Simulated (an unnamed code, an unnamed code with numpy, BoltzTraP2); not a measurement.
# LaAgS2 (invented, alpha-NaFeO2 type): electron mobility, acoustic against temperature, fitted and tested on a withheld row

System: LaAgS2 (invented, alpha-NaFeO2 type), 1 Ag, 1 La and 2 S in the cell, space group R-3m. Cell as run: a = 6.056, b = 6.056, c = 6.056 Å, angles 40.6, 40.6, 40.6°, 4 atoms. From the study “What limits the mobility in LaAgS2 (invented, alpha-NaFeO2 type)”.

Method: DFT LDA, scalar-relativistic, plane waves, PAW (unnamed code). Settings shared by all rows: cutoff 420 eV. The relaxation-time mobilities include in-scattering, computed again from the inputs after a first pass without it. The continuum model cannot tell whether a carrier traps itself on a few atoms, as holes do in many halides and oxides. Two models stand side by side: the polaron model dresses the carrier and counts polar modes alone, while the relaxation-time model keeps the bare mass and adds acoustic and impurity scattering, so their mobilities need not agree. Hellwarth's formula also reads low where kT is well under the phonon energy, by about 3kT/2ħω. These are closed-form models on parabolic, isotropic bands, good for trends.

Models at n = N_ionised = 1e16 cm^-3; no intervalley or optical deformation scattering.

Computed values, one withheld:

| temperature (K) | electron mobility, acoustic (cm²/Vs) |
| --- | --- |
| 100 | 20800 |
| 150 | 11300 |
| 200 | 7340 |
| 300 | ? |
| 400 | 2600 |
| 500 | 1860 |
| 700 | 1120 |

**Question.** Choose a law, fit it, and give the withheld electron mobility, acoustic (temperature = 300 K).

**Law.** Phonon-limited mobilities often follow a power of the temperature over a limited range, a straight line of ln μ against ln T. Only rows from 200 K up are used. In symbols, ln μ = c0 + c1 ln T, with electron mobility, acoustic in cm²/Vs.

**Fit.** Least squares on 4 rows: the means are 6.01388 for ln T and 7.82845 for ln μ; the sums about the means are Sxx = 0.841449 and Sxy = -1.26232. So c1 = Sxy/Sxx = -1.5002 and c0 = 7.82845 − c1 × 6.01388 = 16.85.

| temperature (K) | ln T | ln μ | computed | fit | computed − fit |
| --- | --- | --- | --- | --- | --- |
| 200 | 5.2983 | 8.9011 | 7340 | 7342.9 | -2.9 |
| 400 | 5.9915 | 7.8633 | 2600 | 2595.5 | 4.5 |
| 500 | 6.2146 | 7.5283 | 1860 | 1857.3 | 2.7 |
| 700 | 6.5511 | 7.0211 | 1120 | 1121.1 | -1.1 |

The exponent is c1 = -1.5, so μ goes as T^-1.5 over this range. This recovers the T^(−3/2) law that the deformation-potential formula has built in.

**Prediction.** At temperature = 300 K, ln T = 5.7038, the fit gives ln μ = 8.2932, so the law predicts 3996.4 cm²/Vs. The computed value is 4000 cm²/Vs, 3.6 above the prediction (0.1 % of it). The row lies between fitted rows, so this is an interpolation.

Measured cost of this study's runs, whether or not they are used above (LDA, LaAgS2, 4 atoms), all on 2 threads of Intel Xeon at 2.60GHz (Ice Lake), shared host:

| program | run | k-mesh | cutoff | dense mesh | runs | wall time |
| --- | --- | --- | --- | --- | --- | --- |
| unnamed code | SCF | 6×6×6 | 420 eV | – | 2 | 1.9 s each |
| unnamed code | cell relaxation | 9×9×9 | 420 eV | – | 3 | 8.4 to 40 s each |
| unnamed code | SCF | 9×9×9 | 420 eV | – | 1 | 6.6 s |
| unnamed code | SCF, dense-mesh levels and bands, from a saved state | 9×9×9 | 420 eV | 18×18×18 | 1 | 17 s |
| unnamed code | SCF and states at listed k-points, from a saved state | 9×9×9 | 420 eV | – | 3 | 4.7 to 9 s each |
| BoltzTraP2 | BoltzTraP2 interpolation and integration | – | – | 18×18×18 | 1 | 8.9 s |
| unnamed code | relaxation of atoms and states at listed k-points | 6×6×6 | 420 eV | – | 6 | 5.5 to 14 s each |
| unnamed code | DFPT phonons | 9×9×9 | 420 eV | – | 1 | 4.9 min |

[Hosts, paths, dates, database ids (printed as entryN), source tags and the programs' standing remarks are cut or masked in the printed files.]
